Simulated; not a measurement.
# Simulated STM of Au(110)-(2x1)-Bi, hollow site, part 2 of 2

What would an STM show on Au(110)-(2x1)-Bi, hollow site at several biases?

Plane-wave DFT, PBE, built-in PAW (the session's first sound run).

So far, work function, upper face (eV): step 2 (relaxation) 3.88.

## Step 3: Images and spectra (continued)

Band density in the cb plane at fractional x = 0.500, with atoms of Au and Bi within 0.2 Å of it.

Values in units of 1e-2 Å⁻³, 8 rows by 16 columns, each cell a mean:
```
0.2 0.4 0.7 0.5 0.3 0.9 0.9 0.4 0.6 0.4 0.1 0.0 0.0 0.0 0.0 0.0
0.1 0.4 1.9 1.1 0.4 2.3 2.6 0.3 0.1 0.1 0.0 0.0 0.0 0.0 0.0 0.0
0.1 0.4 1.5 0.9 0.4 2.0 2.2 0.3 0.2 0.1 0.0 0.0 0.0 0.0 0.0 0.0
0.2 0.3 0.5 0.4 0.3 0.6 0.6 0.4 0.9 0.7 0.2 0.0 0.0 0.0 0.0 0.0
0.2 0.4 0.7 0.6 0.3 0.9 0.6 0.9 2.1 1.8 0.4 0.0 0.0 0.0 0.0 0.0
0.1 0.4 2.3 1.4 0.5 2.9 1.7 1.3 1.1 1.1 0.6 0.1 0.0 0.0 0.0 0.0
0.1 0.4 1.8 1.2 0.4 2.4 1.3 1.2 1.3 1.3 0.6 0.1 0.0 0.0 0.0 0.0
0.2 0.4 0.5 0.4 0.3 0.6 0.5 0.8 2.0 1.6 0.4 0.0 0.0 0.0 0.0 0.0
```
Columns run along c (16.0 Å, from fractional 0.30 to 0.96 of the cell), rows up along b (5.8 Å). Atoms in or near the plane, at fractional coordinates: Au at (0.41, 0.25), Au at (0.41, 0.75), Au at (0.53, 0.25), Au at (0.54, 0.75), Bi at (0.66, 0.25).

Band density in the cb plane at fractional x = 0.500, with atoms of Au and Bi within 0.2 Å of it.

Values in units of 1e-2 Å⁻³, 8 rows by 16 columns, each cell a mean:
```
0.3 0.6 1.8 1.4 0.6 1.9 1.7 0.8 1.1 0.8 0.2 0.0 0.0 0.0 0.0 0.0
0.2 0.7 5.9 3.5 0.7 4.3 5.0 0.6 0.3 0.2 0.1 0.0 0.0 0.0 0.0 0.0
0.2 0.7 4.8 3.0 0.7 3.9 4.4 0.6 0.4 0.2 0.1 0.0 0.0 0.0 0.0 0.0
0.3 0.6 1.1 0.9 0.6 1.3 1.2 0.9 1.7 1.3 0.3 0.0 0.0 0.0 0.0 0.0
0.3 0.7 1.7 1.2 0.7 2.1 1.5 1.9 3.8 3.4 0.9 0.1 0.0 0.0 0.0 0.0
0.3 0.8 4.6 2.7 1.0 7.3 4.3 2.7 2.2 2.5 1.5 0.1 0.0 0.0 0.0 0.0
0.3 0.8 3.7 2.3 0.9 5.8 3.4 2.6 2.5 2.8 1.4 0.1 0.0 0.0 0.0 0.0
0.3 0.7 1.2 0.9 0.6 1.3 1.1 1.6 3.6 3.0 0.7 0.1 0.0 0.0 0.0 0.0
```
Columns run along c (16.0 Å, from fractional 0.30 to 0.96 of the cell), rows up along b (5.8 Å). Atoms in or near the plane, at fractional coordinates: Au at (0.41, 0.25), Au at (0.41, 0.75), Au at (0.53, 0.25), Au at (0.54, 0.75), Bi at (0.66, 0.25).

By hand: a state at energy E under a flat barrier decays with κ = 0.512 √(barrier in eV) Å⁻¹. For the window at +0.1 V the mean barrier is 3.85 − (+0.05) = 3.80 eV, so κ = 1.00 Å⁻¹ for states at the zone centre; the fit gives 1.07 Å⁻¹. It is larger, as for states with momentum along the surface, which decay faster.

Over the biases and setpoints the corrugation runs from 0.52 to 1.5 Å.

## Step 4: Another functional: hamiltonian.xc = "r2scan"

This step: plane-wave DFT, r2SCAN, built-in PAW; Tersoff-Hamann images, but for the change named below.

The geometry is kept and the functional is r2SCAN; other changes against the main runs: but for the change named below files and cutoff 420 → 500.

Input file input.yaml:

```yaml
crystal:
  lattice:
    - [4.08, 0.0, 0.0]
    - [0.0, 5.7699913345, 0.0]
    - [0.0, 0.0, 24.234854468]
  atoms:
    - { symbol: Au, position: [0.0, 0.0, 0.350734518] }
    - { symbol: Au, position: [0.0, 0.5, 0.350734518] }
    - { symbol: Au, position: [0.5, 0.25, 0.4102561394] }
    - { symbol: Au, position: [0.5, 0.75, 0.4102561394] }
    - { symbol: Au, position: [0.0, -0.0041241552, 0.4746409858] }
    - { symbol: Au, position: [0.0, 0.5041241552, 0.4746409858] }
    - { symbol: Au, position: [0.5, 0.25, 0.5328831757] }
    - { symbol: Au, position: [0.5, 0.75, 0.540879417] }
    - { symbol: Au, position: [0.0, -0.0084290096, 0.6014281822] }
    - { symbol: Au, position: [0.0, 0.5084290096, 0.6014281822] }
    - { symbol: Bi, position: [0.5, 0.25, 0.6589795622] }
kpoints:
  mp_grid: { grid: [14, 10, 1] }
hamiltonian:
  xc: r2scan
scf:
  occupations: { method: fermi_dirac, width: 0.05 }
  convergence: { dr2_threshold: 1.0e-09 }
  n_extra_bands: 23
efield:
  axis: 3
  dipole_correction: true
  ramp_position: 0.97
  ramp_width: 0.06
output:
  band_densities: [{ e_range: [-0.5, 0] }, { e_range: [0, 0.5] }]
  write_potential: true
  write_density: true
  volumetric_format: npy
```

Run with:

```
$ dft run input.yaml --threads 4 --pin off --max-ram 12288MiB --backend cpu --events-out ev --progress --plain --runs-dir out
```

Wall time 6.8 min (4 threads of Arm Neoverse V1, shared host); peak memory 5.7 GiB.

This step gave:

```
energy at zero smearing        : -144043.6191 eV
work function, upper face      : 3.959 eV
work function, lower face      : 4.905 eV
dipole along the normal        : 0.1231 e·Å
decay constant at -0.5 V       : 1.157 Å⁻¹
decay constant at +0.5 V       : 1.066 Å⁻¹
step between the vacuum levels : -0.9459 eV
```

Tip height over the top atom over a1 and a2. Constant current at the density 7.420e-05 e/Å^3, sample bias -0.5 V.

Ten even steps from '_' (2.23 Å) to '@' (3.36 Å):
```
========++++++++**********##########**********++++++++======
--------========++++++++++++******++++++++++++========------
::::::::::--------==========================--------::::::::
............::::::::::------------------::::::::::..........
____________................::::::................__________
____________________......................__________________
________________..............................______________
..............::::::::::::::::--::::::::::::::::............
::::::::::::----------==================----------::::::::::
----------========++++++++++++++++++++++++++========--------
==========++++++++**************************++++++++========
++++++++++********##########################********++++++++
++**********########%%%%%%%%%%%%%%%%%%%%%%########**********
********########%%%%%%%%%%@@@@@@@@@@%%%%%%%%%%########******
**##########%%%%%%%%@@@@@@@@@@@@@@@@@@@@@@%%%%%%%%##########
##########%%%%%%%%@@@@@@@@@@@@@@@@@@@@@@@@@@%%%%%%%%########
##########%%%%%%@@@@@@@@@@@@@@@@@@@@@@@@@@@@@@%%%%%%########
##########%%%%%%@@@@@@@@@@@@@@@@@@@@@@@@@@@@@@%%%%%%########
##########%%%%%%%%@@@@@@@@@@@@@@@@@@@@@@@@@@%%%%%%%%########
****########%%%%%%%%@@@@@@@@@@@@@@@@@@@@@@%%%%%%%%########**
********########%%%%%%%%%%%%@@@@@@%%%%%%%%%%%%########******
++++++********########%%%%%%%%%%%%%%%%%%########********++++
++++++++++++********######################********++++++++++
```
Columns: a1 from 0 to 0.967; rows upwards: a2 from 0 to 0.978.

Tip height over the top atom over a1 and a2. Constant current at the density 1.470e-04 e/Å^3, sample bias +0.5 V.

Values in Å, 12 rows by 16 columns, each cell a mean:
```
2.61 2.64 2.70 2.77 2.84 2.89 2.94 2.96 2.97 2.95 2.92 2.87 2.81 2.74 2.67 2.62
2.35 2.38 2.42 2.49 2.55 2.60 2.65 2.67 2.68 2.66 2.63 2.58 2.52 2.46 2.40 2.36
2.16 2.18 2.21 2.26 2.31 2.36 2.39 2.42 2.42 2.41 2.38 2.34 2.29 2.24 2.20 2.17
2.18 2.20 2.23 2.28 2.34 2.38 2.42 2.44 2.45 2.44 2.41 2.36 2.31 2.26 2.22 2.19
2.39 2.41 2.46 2.53 2.59 2.65 2.69 2.71 2.72 2.71 2.67 2.62 2.56 2.50 2.44 2.40
2.65 2.68 2.73 2.80 2.87 2.93 2.97 3.00 3.00 2.99 2.95 2.90 2.84 2.77 2.70 2.66
2.86 2.89 2.95 3.02 3.08 3.14 3.18 3.20 3.21 3.19 3.16 3.12 3.05 2.98 2.92 2.87
3.00 3.03 3.09 3.15 3.22 3.27 3.31 3.33 3.34 3.33 3.29 3.25 3.19 3.12 3.06 3.01
3.06 3.09 3.15 3.21 3.28 3.33 3.37 3.39 3.40 3.38 3.35 3.31 3.25 3.18 3.12 3.07
3.05 3.08 3.13 3.20 3.26 3.32 3.36 3.38 3.38 3.37 3.34 3.29 3.23 3.17 3.10 3.06
2.96 2.99 3.04 3.11 3.18 3.23 3.27 3.29 3.30 3.29 3.26 3.21 3.15 3.08 3.01 2.97
2.79 2.82 2.88 2.95 3.01 3.07 3.11 3.14 3.14 3.13 3.10 3.05 2.98 2.91 2.85 2.80
```
Columns: a1 from 0 to 0.967; rows upwards: a2 from 0 to 0.978.

The work function comes to 3.96 eV, +0.11 eV from the first level.

## Step 5: Another functional: hamiltonian.xc = "rpbe"

This step: plane-wave DFT, RPBE, built-in PAW; Tersoff-Hamann images, but for the change named below.

The geometry is kept and the functional is RPBE; other changes against the main runs: but for the change named below files.

input.yaml: that of step 4 with these lines changed.

```diff
@@ -20,3 +20,3 @@
 hamiltonian:
-  xc: r2scan
+  xc: rpbe
 scf:
```

The job ended after 2.7 min (4 threads; peak memory 4 GiB; 11 min of CPU time).

Numbers from this step:

```
energy at zero smearing        : -144045.4093 eV
work function, upper face      : 3.727 eV
work function, lower face      : 4.721 eV
dipole along the normal        : 0.1293 e·Å
decay constant at -0.5 V       : 1.082 Å⁻¹
decay constant at +0.5 V       : 0.9778 Å⁻¹
step between the vacuum levels : -0.9940 eV
```

Tip height over the top atom over a1 and a2. Constant current at the density 1.011e-04 e/Å^3, sample bias -0.5 V.

Values in Å, 12 rows by 16 columns, each cell a mean:
```
2.61 2.63 2.68 2.74 2.80 2.84 2.88 2.90 2.91 2.89 2.87 2.82 2.77 2.71 2.66 2.62
2.35 2.37 2.41 2.46 2.51 2.55 2.59 2.61 2.61 2.60 2.57 2.53 2.48 2.43 2.39 2.36
2.16 2.17 2.19 2.23 2.26 2.30 2.33 2.34 2.35 2.34 2.31 2.28 2.24 2.21 2.18 2.16
2.26 2.27 2.31 2.35 2.39 2.44 2.47 2.49 2.49 2.48 2.45 2.42 2.37 2.33 2.29 2.27
2.51 2.54 2.58 2.64 2.69 2.74 2.78 2.80 2.80 2.79 2.76 2.72 2.67 2.61 2.56 2.52
2.75 2.77 2.82 2.88 2.94 2.99 3.03 3.05 3.05 3.04 3.01 2.97 2.91 2.85 2.80 2.76
2.93 2.96 3.01 3.07 3.13 3.17 3.21 3.23 3.24 3.22 3.20 3.15 3.10 3.04 2.98 2.94
3.02 3.05 3.10 3.16 3.22 3.27 3.30 3.32 3.33 3.32 3.29 3.25 3.19 3.13 3.08 3.03
3.06 3.09 3.14 3.20 3.26 3.31 3.34 3.36 3.37 3.36 3.33 3.29 3.24 3.17 3.12 3.07
3.05 3.07 3.12 3.18 3.24 3.29 3.33 3.35 3.35 3.34 3.31 3.27 3.22 3.16 3.10 3.06
2.97 3.00 3.05 3.11 3.17 3.22 3.25 3.27 3.28 3.26 3.24 3.19 3.14 3.08 3.02 2.98
2.84 2.86 2.91 2.98 3.03 3.08 3.12 3.14 3.14 3.13 3.10 3.06 3.01 2.95 2.89 2.85
```
Columns: a1 from 0 to 0.967; rows upwards: a2 from 0 to 0.95.

Tip height over the top atom over a1 and a2. Constant current at the density 2.412e-04 e/Å^3, sample bias +0.5 V.

Values in Å, 12 rows by 16 columns, each cell a mean:
```
2.46 2.49 2.56 2.64 2.72 2.79 2.83 2.86 2.87 2.85 2.81 2.76 2.68 2.60 2.53 2.47
2.14 2.17 2.23 2.30 2.38 2.44 2.49 2.52 2.53 2.51 2.47 2.41 2.34 2.26 2.20 2.15
1.94 1.95 1.99 2.04 2.10 2.16 2.21 2.24 2.24 2.22 2.19 2.13 2.07 2.01 1.97 1.94
2.04 2.06 2.11 2.17 2.24 2.31 2.36 2.39 2.40 2.38 2.34 2.28 2.21 2.14 2.08 2.05
2.33 2.37 2.44 2.52 2.59 2.66 2.71 2.74 2.74 2.73 2.69 2.63 2.56 2.48 2.40 2.35
2.64 2.68 2.75 2.82 2.90 2.96 3.01 3.03 3.04 3.02 2.99 2.93 2.87 2.79 2.71 2.66
2.90 2.93 2.99 3.07 3.14 3.19 3.23 3.26 3.26 3.25 3.22 3.17 3.10 3.03 2.96 2.91
3.03 3.06 3.12 3.19 3.26 3.31 3.35 3.37 3.38 3.37 3.33 3.29 3.23 3.16 3.09 3.04
3.09 3.12 3.18 3.25 3.31 3.36 3.40 3.43 3.43 3.42 3.39 3.34 3.28 3.22 3.15 3.10
3.06 3.09 3.15 3.22 3.29 3.34 3.38 3.40 3.41 3.39 3.36 3.32 3.26 3.19 3.12 3.07
2.95 2.99 3.05 3.12 3.19 3.24 3.28 3.31 3.31 3.30 3.27 3.22 3.16 3.09 3.02 2.97
2.77 2.80 2.87 2.95 3.02 3.08 3.12 3.15 3.15 3.14 3.10 3.05 2.98 2.91 2.84 2.78
```
Columns: a1 from 0 to 0.967; rows upwards: a2 from 0 to 0.95.

The work function comes to 3.73 eV, -0.12 eV from the first level.

## Step 6: A changed input

This step: plane-wave DFT, PBE, built-in PAW; Tersoff-Hamann images.

A run with a changed input: it repeats the earlier run that gave the images with kpoints.mp_grid.grid from [14, 10, 1] to [4, 3, 1]; its output block differs too.

input.yaml: that of step 5 with these lines changed.

```diff
@@ -18,5 +18,5 @@
 kpoints:
-  mp_grid: { grid: [14, 10, 1] }
+  mp_grid: { grid: [4, 3, 1] }
 hamiltonian:
-  xc: rpbe
+  xc: pbe
 scf:
```

Wall time 18 s (4 threads); peak memory 1.8 GiB; 71 s of CPU time.

```
                                    quantity  this run  earlier run  difference
              work function, upper face (eV)     3.986        3.850        0.14
              work function, lower face (eV)     4.880        4.900      -0.019
               dipole along the normal (e·Å)    0.1164       0.1366      -0.020
              decay constant at -0.5 V (Å⁻¹)     1.094        1.108      -0.014
corrugation at -0.5 V, setpoint from 3 Å (Å)     1.239        1.196       0.043
              decay constant at +0.5 V (Å⁻¹)     1.067        1.007       0.060
corrugation at +0.5 V, setpoint from 3 Å (Å)     1.101        1.467       -0.37
```

What moves beyond 0.01 in its unit (for the dipole 0.5 % and 5e-5 e·Å, for corrugations under 0.1 Å a tenth of their size): corrugation at +0.5 V, setpoint from 3 Å (-0.367 Å), dipole along the normal (-0.0201 e·Å), work function, upper face (+0.136 eV), decay constant at +0.5 V (+0.0597 Å⁻¹) and corrugation at -0.5 V, setpoint from 3 Å (+0.043 Å), among others.

The change shows in the results, which are not taken further.

## Step 7: Varying the input: magnetization = {"spin_polarized": true}

This step: plane-wave DFT, PBE, built-in PAW; Tersoff-Hamann images, but for the change named below.

Another changed input: it repeats the earlier run that gave the images with magnetization to spin_polarized: true; its output block differs too.

input.yaml, the sections that differ from step 6:

```yaml
crystal:
  lattice:
    - [4.08, 0.0, 0.0]
    - [0.0, 5.7699913345, 0.0]
    - [0.0, 0.0, 24.234854468]
  atoms:
    - { symbol: Au, position: [0.0, 0.0, 0.350734518], spin: 1.0 }
    - { symbol: Au, position: [0.0, 0.5, 0.350734518], spin: 1.0 }
    - { symbol: Au, position: [0.5, 0.25, 0.4102561394], spin: 2.0 }
    - { symbol: Au, position: [0.5, 0.75, 0.4102561394], spin: 2.0 }
    - { symbol: Au, position: [0.0, -0.0041241552, 0.4746409858], spin: 1.0 }
    - { symbol: Au, position: [0.0, 0.5041241552, 0.4746409858], spin: 2.0 }
    - { symbol: Au, position: [0.5, 0.25, 0.5328831757], spin: 1.0 }
    - { symbol: Au, position: [0.5, 0.75, 0.540879417], spin: 2.0 }
    - { symbol: Au, position: [0.0, -0.0084290096, 0.6014281822], spin: 1.0 }
    - { symbol: Au, position: [0.0, 0.5084290096, 0.6014281822], spin: 3.0 }
    - { symbol: Bi, position: [0.5, 0.25, 0.6589795622], spin: 3.0 }
kpoints:
  mp_grid: { grid: [14, 10, 1] }
magnetization:
  spin_polarized: true
# hamiltonian, scf, efield, output: as in step 6
```

Wall time 7.6 min (4 threads); peak memory 6.6 GiB; 30 min of CPU time.

This step gave:

```
energy at zero smearing                                 : -143887.8379 eV
work function, upper face                               : 3.850 eV
work function, lower face                               : 4.900 eV
dipole along the normal                                 : 0.1366 e·Å
decay constant at -0.5 V                                : 1.108 Å⁻¹
corrugation at -0.5 V, setpoint from 3 Å, polarised tip : 1.196 Å
decay constant at +0.5 V                                : 1.007 Å⁻¹
corrugation at +0.5 V, setpoint from 3 Å, polarised tip : 1.467 Å
step between the vacuum levels                          : -1.050 eV
```

Tip height over the top atom over a1 and a2. Constant current at the density 9.042e-05 e/Å^3, sample bias -0.5 V.

Values in Å, 12 rows by 16 columns, each cell a mean:
```
2.62 2.64 2.69 2.74 2.80 2.84 2.88 2.90 2.90 2.89 2.86 2.82 2.77 2.72 2.67 2.63
2.38 2.39 2.43 2.47 2.52 2.56 2.59 2.61 2.61 2.60 2.58 2.54 2.49 2.45 2.41 2.38
2.19 2.20 2.22 2.25 2.28 2.31 2.34 2.36 2.36 2.35 2.33 2.30 2.27 2.24 2.21 2.20
2.29 2.30 2.33 2.37 2.41 2.44 2.47 2.49 2.50 2.49 2.46 2.43 2.39 2.35 2.31 2.29
2.53 2.55 2.59 2.64 2.69 2.74 2.77 2.79 2.80 2.79 2.76 2.72 2.67 2.62 2.57 2.54
2.76 2.78 2.83 2.88 2.94 2.98 3.02 3.04 3.04 3.03 3.01 2.96 2.91 2.86 2.80 2.77
2.94 2.96 3.01 3.07 3.12 3.17 3.20 3.22 3.23 3.22 3.19 3.15 3.10 3.04 2.98 2.95
3.03 3.05 3.10 3.16 3.21 3.26 3.30 3.32 3.32 3.31 3.28 3.24 3.19 3.13 3.08 3.04
3.07 3.09 3.14 3.20 3.26 3.30 3.34 3.36 3.36 3.35 3.32 3.28 3.23 3.17 3.12 3.08
3.05 3.07 3.12 3.18 3.24 3.28 3.32 3.34 3.34 3.33 3.30 3.26 3.21 3.15 3.10 3.06
2.98 3.00 3.05 3.11 3.16 3.21 3.24 3.26 3.27 3.26 3.23 3.19 3.14 3.08 3.02 2.99
2.85 2.87 2.92 2.97 3.03 3.08 3.11 3.13 3.14 3.13 3.10 3.06 3.00 2.95 2.89 2.86
```
Columns: a1 from 0 to 0.967; rows upwards: a2 from 0 to 0.95.

Tip height over the top atom over a1 and a2. Constant current at the density 2.137e-04 e/Å^3, sample bias +0.5 V.

Values in Å, 12 rows by 16 columns, each cell a mean:
```
2.47 2.50 2.57 2.65 2.72 2.78 2.83 2.86 2.86 2.85 2.81 2.76 2.69 2.61 2.54 2.48
2.17 2.20 2.25 2.32 2.39 2.45 2.50 2.53 2.53 2.52 2.48 2.42 2.36 2.29 2.22 2.18
1.99 2.00 2.03 2.08 2.13 2.19 2.23 2.26 2.26 2.25 2.21 2.16 2.11 2.06 2.02 1.99
2.08 2.10 2.14 2.20 2.27 2.33 2.37 2.40 2.40 2.39 2.35 2.30 2.24 2.17 2.12 2.09
2.36 2.39 2.45 2.52 2.60 2.66 2.71 2.74 2.74 2.73 2.69 2.63 2.56 2.49 2.42 2.37
2.65 2.68 2.75 2.82 2.90 2.96 3.00 3.03 3.03 3.02 2.98 2.93 2.86 2.79 2.72 2.66
2.90 2.93 2.99 3.06 3.13 3.19 3.23 3.25 3.26 3.24 3.21 3.16 3.10 3.03 2.96 2.91
3.03 3.06 3.12 3.19 3.25 3.31 3.34 3.37 3.37 3.36 3.33 3.28 3.22 3.15 3.09 3.04
3.09 3.12 3.17 3.24 3.30 3.36 3.40 3.42 3.42 3.41 3.38 3.34 3.28 3.21 3.14 3.10
3.06 3.09 3.15 3.22 3.28 3.33 3.37 3.40 3.40 3.39 3.36 3.31 3.25 3.18 3.12 3.07
2.95 2.99 3.05 3.12 3.18 3.24 3.28 3.30 3.31 3.29 3.26 3.21 3.15 3.08 3.01 2.97
2.77 2.81 2.87 2.94 3.01 3.07 3.11 3.14 3.14 3.13 3.10 3.05 2.98 2.91 2.84 2.79
```
Columns: a1 from 0 to 0.967; rows upwards: a2 from 0 to 0.95.

```
                                    quantity  this run  earlier run  difference
              work function, upper face (eV)     3.850        3.850     -1.6e-6
              work function, lower face (eV)     4.900        4.900     -1.9e-5
               dipole along the normal (e·Å)    0.1366       0.1366     -2.2e-6
              decay constant at -0.5 V (Å⁻¹)     1.108        1.108      2.2e-7
corrugation at -0.5 V, setpoint from 3 Å (Å)     1.196        1.196     -1.2e-7
              decay constant at +0.5 V (Å⁻¹)     1.007        1.007     -2.8e-6
corrugation at +0.5 V, setpoint from 3 Å (Å)     1.467        1.467     -1.4e-6
```

Nothing in the table moves by 0.01 in its unit (for the dipole 0.5 % and 5e-5 e·Å). The run took 16 SCF cycles against 10.

## Step 8: Outcome

* work function: 3.85 eV
* filled states, sample bias -0.1 V, setpoint the mean density at 3 Å: corrugation 1.2 Å, highest over Bi
* filled states, sample bias -0.1 V, setpoint the mean density at 5 Å: corrugation 0.80 Å, highest over Bi
* filled states, sample bias -0.5 V, setpoint the mean density at 3 Å: corrugation 1.2 Å, highest over Bi
* filled states, sample bias -0.5 V, setpoint the mean density at 5 Å: corrugation 0.52 Å, highest over Bi
* filled states, sample bias -1 V, setpoint the mean density at 3 Å: corrugation 1.2 Å, highest over Bi
* filled states, sample bias -1 V, setpoint the mean density at 5 Å: corrugation 0.53 Å, highest over Bi
* empty states, sample bias +0.1 V, setpoint the mean density at 3 Å: corrugation 1.4 Å, highest over Bi
* empty states, sample bias +0.1 V, setpoint the mean density at 5 Å: corrugation 0.65 Å, highest over Bi
* empty states, sample bias +0.5 V, setpoint the mean density at 3 Å: corrugation 1.5 Å, highest over Bi
* empty states, sample bias +0.5 V, setpoint the mean density at 5 Å: corrugation 0.60 Å, highest over Bi
* empty states, sample bias +1 V, setpoint the mean density at 3 Å: corrugation 1.5 Å, highest over Bi
* empty states, sample bias +1 V, setpoint the mean density at 5 Å: corrugation 0.63 Å, highest over Bi

The bright spots lie over Bi in the filled states and over Bi in the empty states, with corrugations from 0.52 to 1.5 Å. Between 3 and 5 Å the density falls as exp(−2κz) with κ from 0.99 to 1.14 Å⁻¹, so the current drops by a factor of 7.3 to 9.7 per ångström. Windows of 0.1 eV or less hold few states of the mesh, so their images are sensitive to sampling. The Tersoff-Hamann model takes an s-wave tip and leaves out forces between tip and sample. The in-plane cell was held at the value typed in, not relaxed. Spin-orbit coupling is left out, which matters for the bands of elements this heavy.

[Logs are printed without paths, hosts, clocks, repeated set-up lines and the standing remarks that a program may print on its own settings, such as how far it seeks lower states.]

[Hosts, paths, dates, database ids (printed as entryN), source tags and the programs' standing remarks are cut or masked in the printed files.]
